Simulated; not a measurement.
```cif
data_tbti3
_symmetry_space_group_name_H-M 'Pm-3m'
_symmetry_Int_Tables_number 221
_cell_length_a 4.2234
_cell_length_b 4.2234
_cell_length_c 4.2234
_cell_angle_alpha 90.000
_cell_angle_beta 90.000
_cell_angle_gamma 90.000
_cell_volume 75.34
loop_
_atom_site_label
_atom_site_type_symbol
_atom_site_symmetry_multiplicity
_atom_site_Wyckoff_symbol
_atom_site_fract_x
_atom_site_fract_y
_atom_site_fract_z
_atom_site_occupancy
Tb1 Tb 1 a 0.00000 0.00000 0.00000 1
Ti1 Ti 3 c 0.50000 0.50000 0.00000 1
_calc_subject 'TbTi3: relaxing a made-up structure'
_calc_method 'DFT, PBEsol, plane-wave PAW, default files, scalar-relativistic, ferromagnetic start, cell and ions relaxed at zero pressure (and 1 further level or step)'
_calc_program 'unnamed code'
_calc_settings_of_one_run 'cutoff 420 eV, 6×6×6 k-mesh, Fermi-Dirac occupations, smearing width 0.05 eV, collinear spin, starting moments 6 1 1 1 μB'
_calc_cost '2 runs, 42 s in all on 4 threads of Intel Xeon Platinum 8375C at 2.90GHz (Ice Lake), shared host (the runs of this entry)'
_calc_notes 'In doubt: a part-filled 4f shell, where there is one, can sit in one of many states, so energies may not be the lowest and differences between runs may mislead; derivatives with an open 4f shell can jump between states, which bears on forces and vibrations. The run is spin-polarised, with a total moment of 5.99 μB a cell (absolute 6.35). The f shell may be open and has no Hubbard U, so its place in energy and the volume are uncertain. Bands cross the Fermi level, so it is a metal or semimetal at this level. Spin-orbit coupling is left out, which can matter for elements this heavy.'
_calc_space_group_relaxed 'Pm-3m'
_calc_conventional_cell 'a = 4.223, b = 4.223, c = 4.223 Å; α = 90.0°, β = 90.0°, γ = 90.0°'
_calc_volume_per_atom '18.83 Å³ (guess 18.72)'
_calc_total_moment '5.99 μB in the cell of 4 atoms'
```

[Logs are printed without paths, hosts, clocks, repeated set-up lines and the standing remarks that a program may print on its own settings, such as how far it seeks lower states.]

[Hosts, paths, dates, database ids (printed as entryN), source tags and the programs' standing remarks are cut or masked in the printed files.]
